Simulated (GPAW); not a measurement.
## Geometry or basis: what sets the conductance of ethane-1,2-diamine between two Cu chains

Aim: the conductance of ethane-1,2-diamine between two Cu chains after relaxation, and whether geometry, basis or functional moves it most.

Main program and level: GPAW 26.7.0; GPAW LCAO, PAW setups; relaxation of the junction within the symmetry of its start, lead ends held, in the first sound run; inputs show where later runs differ.

### Step 1. Set-up

The cell holds 24 atoms: 12 Cu, 2 N, 8 H and 2 C. Cell: a = 9.048 Å, b = 9.000 Å, c = 32.554 Å, α = 90.0°, β = 90.0°, γ = 90.0°. Regions: left lead, 6 atoms (6 Cu); channel, 12 atoms (2 N, 8 H and 2 C); right lead, 6 atoms (6 Cu). Vacuum lies along a and b. The structure is stacked along c, and the current runs across the ab planes.

### Step 2. Relaxing the atoms

Transmission follows bond lengths closely, so the atoms between the held lead ends are relaxed first, within whatever symmetry the start has.

Input file run.py:

```python
import json
from ase import Atoms
from ase.constraints import FixAtoms
from ase.optimize import BFGS
from gpaw import GPAW, FermiDirac

device = Atoms(
    ['Cu', 'Cu', 'Cu', 'Cu', 'Cu', 'Cu', 'N', 'H', 'H', 'H', 'H', 'C', 'C', 'H', 'H', 'H', 'H', 'N', 'Cu', 'Cu', 'Cu', 'Cu', 'Cu', 'Cu'],
    positions=[
        [4.52380, 4.50000, 1.15000],
        [4.52380, 4.50000, 3.45000],
        [4.52380, 4.50000, 5.75000],
        [4.52380, 4.50000, 8.05000],
        [4.52380, 4.50000, 10.35000],
        [4.52380, 4.50000, 12.65000],
        [3.85750, 4.50000, 14.50390],
        [3.25000, 5.31360, 14.59976],
        [3.25001, 3.68639, 14.59977],
        [5.48831, 5.38160, 15.46361],
        [5.48831, 3.61841, 15.46362],
        [4.84759, 4.50001, 15.57855],
        [4.20002, 4.50002, 16.97544],
        [3.55931, 5.38162, 17.09038],
        [3.55929, 3.61843, 17.09038],
        [5.79759, 3.68640, 17.95423],
        [5.79760, 5.31361, 17.95424],
        [5.19011, 4.50001, 18.05010],
        [4.52380, 4.50000, 19.90399],
        [4.52380, 4.50000, 22.20399],
        [4.52380, 4.50000, 24.50399],
        [4.52380, 4.50000, 26.80399],
        [4.52380, 4.50000, 29.10399],
        [4.52380, 4.50000, 31.40399]],
    cell=[[9.0476, 0.0, 0.0], [0.0, 9.0, 0.0], [0.0, 0.0, 32.55399]],
    pbc=True)

device.set_constraint(FixAtoms([0, 1, 2, 3, 4, 19, 20, 21, 22, 23]))
device.calc = GPAW(mode='lcao', basis='dzp', xc='PBE', h=0.18,
                   kpts={'size': (1, 1, 3), 'gamma': True},
                   symmetry={'tolerance': 1e-3, 'extra_ids': [1, 1, 1, 1, 1, 0, 0, 0, 0, 0, 0, 0, 0, 0, 0, 0, 0, 0, 0, 1, 1, 1, 1, 1]},
                   occupations=FermiDirac(0.1), maxiter=250,
                   mixer=dict(beta=0.1, nmaxold=8, weight=100.0),
                   convergence=dict(density=0.0001), txt='relax.txt')
path = []
opt = BFGS(device, maxstep=0.15)
opt.attach(lambda: path.append((device.get_potential_energy(), device.positions.tolist(), device.get_forces().tolist())))
relaxed = bool(opt.run(fmax=0.05, steps=50))
json.dump(dict(relaxed=relaxed, path=path, positions=device.positions.tolist(), moments=device.get_magnetic_moments().tolist(),
               forces=device.get_forces(apply_constraint=False).tolist()), open('result.json', 'w'))
```

Launch:

```console
$ OMP_NUM_THREADS=1 OPENBLAS_NUM_THREADS=1 python run.py
```

The program printed:

```text
Step          Energy          fmax
BFGS:    0      -76.830718        0.927817
BFGS:    1      -76.890811        0.461422
BFGS:    2      -76.909765        0.353995
BFGS:    3      -76.923227        0.203576
BFGS:    4      -76.926230        0.166496
BFGS:    5      -76.930183        0.159325
BFGS:    6      -76.933071        0.180942
BFGS:    7      -76.937297        0.212908
BFGS:    8      -76.940059        0.192281
BFGS:    9      -76.943828        0.148276
BFGS:   10      -76.949105        0.254754
BFGS:   11      -76.953260        0.268562
BFGS:   12      -76.957666        0.171693
BFGS:   13      -76.960831        0.110679
BFGS:   14      -76.962581        0.111479
BFGS:   15      -76.964417        0.378935
[...]
BFGS:   27      -77.047972        0.080173
BFGS:   28      -77.049518        0.094156
BFGS:   29      -77.049801        0.076960
BFGS:   30      -77.050899        0.082908
BFGS:   31      -77.052247        0.074503
BFGS:   32      -77.053717        0.058991
BFGS:   33      -77.054964        0.059078
BFGS:   34      -77.055769        0.036718
```

Wall time 16 min (1 thread of Arm Neoverse V1, shared host); peak memory 1.4 GiB.

Relaxation path (22 of 35):

| step | energy less that of the first step (eV) | largest force (eV/Å) |
| --- | --- | --- |
| 1 | 0.0000 | 0.9278 |
| 3 | -0.0790 | 0.3540 |
| 4 | -0.0924 | 0.2036 |
| 6 | -0.0991 | 0.1593 |
| 7 | -0.1018 | 0.1809 |
| 9 | -0.1083 | 0.1923 |
| 11 | -0.1173 | 0.2548 |
| 12 | -0.1217 | 0.2686 |
| 14 | -0.1291 | 0.1107 |
| 16 | -0.1322 | 0.3789 |
| 17 | -0.1364 | 0.2654 |
| 19 | -0.1574 | 0.5367 |
| 20 | -0.1649 | 0.3495 |
| 22 | -0.1883 | 0.2086 |
| 24 | -0.2052 | 0.1365 |
| 25 | -0.2088 | 0.0972 |
| 27 | -0.2232 | 0.1045 |
| 29 | -0.2268 | 0.0942 |
| 30 | -0.2274 | 0.0770 |
| 32 | -0.2286 | 0.0745 |
| 33 | -0.2288 | 0.0590 |
| 35 | -0.2306 | 0.0367 |

The atoms that moved most (Å):

| atom | dx | dy | dz | length |
| --- | --- | --- | --- | --- |
| Cu6 | -0.497 | 0.000 | -0.063 | 0.501 |
| Cu19 | 0.497 | 0.000 | 0.063 | 0.501 |
| H9 | -0.242 | -0.014 | 0.145 | 0.283 |
| H8 | -0.242 | 0.014 | 0.145 | 0.283 |
| H17 | 0.242 | 0.014 | -0.145 | 0.282 |
| H16 | 0.242 | -0.014 | -0.145 | 0.282 |
| N18 | 0.243 | 0.000 | -0.069 | 0.253 |
| N7 | -0.243 | 0.000 | 0.069 | 0.253 |

The relaxation lowered the energy of the cell by 0.231 eV (energies extrapolated to zero smearing; the optimiser's log prints free energies). The largest force left on a free atom is 0.037 eV/Å.

### Step 3. GPAW, dzp

Localised orbitals split the wire into layers that couple to their neighbours alone, which is what the Green's function method needs; double zeta with polarisation is the usual level for numbers.

This step: GPAW LCAO, PAW setups; Landauer transmission from Green's functions with principal layers (ASE), zero bias (GPAW 26.7.0).

Input file run.py:

```python
import json
import numpy as np
from ase import Atoms
from ase.transport.calculators import TransportCalculator
from gpaw import GPAW, FermiDirac
from gpaw.lcao.tools import get_lcao_hamiltonian
from scipy.linalg import eigh

# The junction with lead layers at both ends, along the third cell vector
device = Atoms(
    ['Cu', 'Cu', 'Cu', 'Cu', 'Cu', 'Cu', 'N', 'H', 'H', 'H', 'H', 'C', 'C', 'H', 'H', 'H', 'H', 'N', 'Cu', 'Cu', 'Cu', 'Cu', 'Cu', 'Cu'],
    positions=[
        [4.52380, 4.50000, 1.15000],
        [4.52380, 4.50000, 3.45000],
        [4.52380, 4.50000, 5.75000],
        [4.52380, 4.50000, 8.05000],
        [4.52380, 4.50000, 10.35000],
        [4.02698, 4.50000, 12.58663],
        [3.61400, 4.50000, 14.57250],
        [3.00816, 5.32802, 14.74505],
        [3.00817, 3.67197, 14.74506],
        [5.37414, 5.39165, 15.31519],
        [5.37414, 3.60836, 15.31520],
        [4.74231, 4.50001, 15.53916],
        [4.30530, 4.50002, 17.01483],
        [3.67348, 5.39167, 17.23880],
        [3.67346, 3.60838, 17.23880],
        [6.03943, 3.67198, 17.80894],
        [6.03944, 5.32803, 17.80895],
        [5.43361, 4.50001, 17.98150],
        [5.02062, 4.50000, 19.96736],
        [4.52380, 4.50000, 22.20399],
        [4.52380, 4.50000, 24.50399],
        [4.52380, 4.50000, 26.80399],
        [4.52380, 4.50000, 29.10399],
        [4.52380, 4.50000, 31.40399]],
    cell=[[9.0476, 0.0, 0.0], [0.0, 9.0, 0.0], [0.0, 0.0, 32.55399]],
    pbc=True)

# One principal layer of the lead: the first 3 atoms of the device
lead = Atoms(
    ['Cu', 'Cu', 'Cu'],
    positions=[
        [4.52380, 4.50000, 1.15000],
        [4.52380, 4.50000, 3.45000],
        [4.52380, 4.50000, 5.75000]],
    cell=[[9.0476, 0.0, 0.0], [0.0, 9.0, 0.0], [0.0, 0.0, 6.9]],
    pbc=True)

settings = dict(mode='lcao', basis='dzp', xc='PBE', h=0.18,
                occupations=FermiDirac(0.1), maxiter=250,
                mixer=dict(beta=0.1, nmaxold=8, weight=100.0),
                convergence=dict(density=0.0001))
energies = np.arange(-2, 2 + 1e-9, 0.025)
eta = 0.0001
n1, n2 = 1, 1
# k and -k transmit alike, so half of the mesh across the current serves
mesh = [(i, j) for i in range(n1) for j in range(n2) if (i, j) <= (-i % n1, -j % n2)]
weights = np.array([1 if (i, j) == (-i % n1, -j % n2) else 2 for i, j in mesh]) / (n1 * n2)


def ground_state(atoms, size, txt):
    atoms.calc = GPAW(kpts={'size': size, 'gamma': True}, symmetry={'tolerance': 1e-3}, txt=txt, **settings)
    atoms.get_potential_energy()
    return atoms.calc.get_fermi_level()


def blocks(atoms, fermi, points, nz, cells):
    """H - E_F S and S between cell 0 and the cells above it, at each point across the current."""
    kz = np.arange(nz) / nz
    calc = atoms.calc.fixed_density(kpts=[(*k, z) for k in points for z in kz], symmetry='off', txt=None)
    H, S = get_lcao_hamiltonian(calc)
    H = (H - fermi * S).reshape(len(H), len(points), nz, *S.shape[1:])
    S = S.reshape(H.shape[1:])
    phases = [np.exp(-2j * np.pi * kz * R) / nz for R in cells]
    return [(np.einsum('skzij,z->ksij', H, p), np.einsum('kzij,z->kij', S, p)) for p in phases]


def pair(a, b):
    return np.block([[a, b], [b.T.conj(), a]])


def count_channels(h, s, cells, nk=240):
    """Half the number of times that the lead's bands cross each energy, unfolded to its shortest repeat."""
    b = len(h) // cells
    bands = []
    for k in (np.arange(nk + 1) + 0.5) / nk:
        hk, sk = h[:b, :b].copy(), s[:b, :b].copy()
        for R in range(1, cells):
            phase, block = np.exp(2j * np.pi * k * R), slice(R * b, (R + 1) * b)
            hk += h[:b, block] * phase + (h[:b, block] * phase).T.conj()
            sk += s[:b, block] * phase + (s[:b, block] * phase).T.conj()
        w, u = eigh(sk)
        x = u[:, w > 1e-5] / w[w > 1e-5]**0.5  # drop near-dependent combinations
        bands.append(np.r_[eigh(x.T.conj() @ hk @ x, eigvals_only=True), [1e9] * (w <= 1e-5).sum()])
    below = np.array(bands)[:, :, None] < energies
    return (below[1:] != below[:-1]).sum((0, 1)) / 2


fermi_lead = ground_state(lead, (1, 1, 16), 'lead.txt')
fermi_device = ground_state(device, (1, 1, 3), 'device.txt')
T, channels, eigen, tail, misfit, shifts = [], [], [], 0.0, 0.0, []
for first in range(0, len(mesh), 192):
    points = [(i / n1, j / n2) for i, j in mesh[first:first + 192]]
    (H0k, S0k), (H1k, S1k), (H2k, _) = blocks(lead, fermi_lead, points, 5, range(3))
    [(Hk, Sk)] = blocks(device, fermi_device, points, 2, [0])
    tail = max(tail, abs(H2k).max())
    for H0, S0, H1, S1, H, S in zip(H0k, S0k, H1k, S1k, Hk, Sk):
        n = len(S0)
        # Shift the lead onto the potential of the device's first layer
        shift = ((H[:, 0, 0] - H0[:, 0, 0]) / S0[0, 0]).real.mean()
        shifts.append(shift)
        misfit = max(misfit, abs(H[:, :n, :n] - H0 - shift * S0).max())
        Tk, Ck, Ek = [], [], []
        for s in range(len(H)):
            t = s % len(H0)  # a lead without moments serves both spins
            h1, s1 = pair(H0[t] + shift * S0, H1[t] + shift * S1), pair(S0, S1)
            leads = dict(h1=h1, s1=s1, energies=energies, eta=eta, eta1=eta, eta2=eta)
            calc = TransportCalculator(h=H[s], s=S, eigenchannels=3, **leads)
            Tk.append(calc.get_transmission())
            Ek.append(np.sort(calc.eigenchannels_ne, axis=0)[::-1])
            Ck.append(count_channels(h1, s1, 6))
        T.append(Tk)
        channels.append(Ck)
        eigen.append(Ek)
T, channels = np.array(T), np.array(channels)
mean, open_channels = np.einsum('kse,k->se', T, weights), np.einsum('kse,k->se', channels, weights)

print(f'basis functions: device {len(S)}, principal layer {n}')
print(f'Fermi level: lead {fermi_lead:.4f} eV, device {fermi_device:.4f} eV; lead shifted by {np.mean(shifts):.4f} eV')
print(f'largest coupling past the next layer {tail:.2e} eV, largest misfit of the first layer {misfit:.3f} eV')
print('  E-E_F (eV)   ' + 'T (one spin)  channels')
for e, t, c in zip(energies, mean.T, open_channels.T):
    print(f'{e:10.3f}  ', *[f'{x:11.4e}' for x in t], *[f'{x:9.4f}' for x in c])

kT = 8.617333e-5 * 300
fine = np.linspace(energies[0], energies[-1], 4001)
both = np.exp(np.interp(fine, energies, np.log(np.maximum(mean.sum(0) * 2 / len(mean), 1e-30))))
fermi = lambda mu: 1 / (1 + np.exp(np.clip((fine - mu) / kT, -200, 200)))
slope = fermi(0) * (1 - fermi(0)) / kT
G = np.trapezoid(both * slope, fine) / 2
seebeck = -np.trapezoid(both * slope * fine, fine) / (2 * G * 300) * 1e6
print(f'conductance at 300 K: {G:.5g} G0 a cell; thermopower {seebeck:.4g} uV/K')
bias = [0.1, 0.2, 0.5, 1.0, 1.5, 2.0]
current = [38.74 * np.trapezoid(both * (fermi(V / 2) - fermi(-V / 2)), fine) for V in bias]
for V, I in zip(bias, current):
    print(f'current from the zero-bias T(E) at {V} V: {I:.5g} uA')
zero = abs(energies).argmin()
json.dump(dict(energies=energies.tolist(), T=mean.tolist(), channels=open_channels.tolist(), G=G, seebeck=seebeck,
               bias=bias, current=current, tail=tail, misfit=misfit, shift=np.mean(shifts), n_device=len(S), n_lead=n,
               fermi=[fermi_lead, fermi_device], energy=device.get_potential_energy(),
               moments=device.get_magnetic_moments().tolist(), mesh=mesh, weights=weights.tolist(),
               T_k=T[:, :, zero].tolist(), eigen=np.array(eigen[0]).tolist()), open('result.json', 'w'))
```

The program printed:

```text
basis functions: device 272, principal layer 45
Fermi level: lead -3.6865 eV, device -2.8526 eV; lead shifted by 0.0016 eV
largest coupling past the next layer 4.59e-05 eV, largest misfit of the first layer 0.027 eV
  E-E_F (eV)   T (one spin)  [channel counts left out]
    -2.000    1.0286e-02
    -1.975    1.0681e-02
    -1.950    1.1085e-02
    -1.925    1.1480e-02
    -1.900    1.1836e-02
    -1.875    1.2091e-02
    -1.850    1.2105e-02
    -1.825    1.1534e-02
    -1.800    9.3657e-03
    -1.775    2.0906e-03
    -1.750    2.3236e-01
    -1.725    7.0337e-02
    -1.700    7.3123e-02
    -1.675    7.8669e-02
    -1.650    8.8815e-02
    -1.625    1.0590e-01
[...]
1.825    7.1828e-02
     1.850    7.6635e-02
     1.875    8.1917e-02
     1.900    8.7732e-02
     1.925    9.4145e-02
     1.950    1.0123e-01
     1.975    1.0907e-01
     2.000    1.1777e-01
conductance at 300 K: 0.0090302 G0 a cell; thermopower -10.08 uV/K
current from the zero-bias T(E) at 0.1 V: 0.069761 uA
current from the zero-bias T(E) at 0.2 V: 0.13839 uA
current from the zero-bias T(E) at 0.5 V: 0.35687 uA
current from the zero-bias T(E) at 1.0 V: 0.82647 uA
current from the zero-bias T(E) at 1.5 V: 1.4013 uA
current from the zero-bias T(E) at 2.0 V: 2.0632 uA
```

It took 80 s on 1 thread; peak memory 1.5 GiB.

This step gave:

| Item | Value |
| --- | --- |
| conductance | 0.009030 G₀ |
| largest coupling past the next principal layer | 4.59e-5 eV |
| largest misfit of the first principal layer | 0.02739 eV |
| shift that aligns the lead | 0.001600 eV |
| basis functions of the junction | 272 |
| basis functions of a principal layer | 45 |
| transmission at the Fermi level (one spin) | 0.009101 |

One spin. Transmission, zone mean against energy, zero at the Fermi level:

energy (eV), transmission, zone mean and a bar:
```
   -2.000      0.010 
   -1.800      0.009 
   -1.750      0.232 ############
   -1.600      0.136 #######
   -1.525      0.559 ##############################
   -1.400      0.013 
   -1.200      0.022 #
   -1.000      0.018 #
   -0.800      0.017 
   -0.600      0.015 
   -0.400      0.013 
   -0.200      0.008 
    0.000      0.009 
    0.200      0.011 
    0.400      0.012 
    0.600      0.014 
    0.800      0.016 
    1.000      0.019 #
    1.200      0.023 #
    1.400      0.031 #
    1.600      0.043 ##
    1.800      0.067 ###
    2.000      0.118 ######
```

Not self-consistent under bias; the bias window is split evenly. The current through one cell, from the zero-bias transmission by bias:

| bias (V) | current through one cell, from the zero-bias transmission (μA) |
| --- | --- |
| 0.100 | 0.0698 |
| 0.200 | 0.138 |
| 0.500 | 0.357 |
| 1.000 | 0.826 |
| 1.500 | 1.40 |
| 2.000 | 2.06 |

The transmission of the three most open eigenchannels by energy, zero at the Fermi level:

| energy (eV) | channel 1 | channel 2 | channel 3 |
| --- | --- | --- | --- |
| -2.000 | 0.0103 | 0 | 0 |
| -1.800 | 0.00937 | 3.0e-12 | 0 |
| -1.600 | 0.135 | 8.1e-4 | 6.9e-5 |
| -1.400 | 0.0121 | 4.2e-4 | 1.8e-5 |
| -1.200 | 0.0209 | 5.0e-4 | 2.4e-4 |
| -1.000 | 0.0171 | 4.3e-4 | 1.5e-4 |
| -0.800 | 0.0165 | 3.2e-4 | 1.2e-4 |
| -0.600 | 0.0149 | 2.8e-4 | 1.1e-4 |
| -0.400 | 0.0123 | 2.0e-4 | 8.3e-5 |
| -0.200 | 0.00820 | 3.7e-5 | 4.2e-7 |
| 0.000 | 0.00910 | 0 | 0 |
| 0.200 | 0.0109 | 0 | 0 |
| 0.400 | 0.0124 | 0 | 0 |
| 0.600 | 0.0140 | 0 | 0 |
| 0.800 | 0.0160 | 0 | 0 |
| 1.000 | 0.0188 | 0 | 0 |
| 1.200 | 0.0232 | 0 | 0 |
| 1.400 | 0.0305 | 0 | 0 |
| 1.600 | 0.0433 | 0 | 0 |
| 1.800 | 0.0674 | 0 | 0 |
| 2.000 | 0.118 | 0 | 0 |

Couplings past the next layer reach 4.6e-5 eV, small enough to drop; the matrix elements of the cell's first layer differ from the bulk lead's by up to 0.027 eV. That layer keeps its own values in the calculation, and only beyond it is the lead taken as perfect. The Fermi levels of lead and junction count from different zeros of potential, one for each periodic cell; with both set to zero, the small remaining shift is what aligns them. By hand: G = 0.009030 × 77.48 μS = 0.700 μS, a resistance of 1429 kΩ; at 0.1 V a linear junction would pass 0.0700 μA, and the integral over the bias window gives 0.0698 μA.

(Continued in part 2 of 3.)

[Logs are printed without paths, hosts, clocks, repeated set-up lines and the standing remarks that a program may print on its own settings, such as how far it seeks lower states.]

[Hosts, paths, dates, database ids (printed as entryN), source tags and the programs' standing remarks are cut or masked in the printed files.]
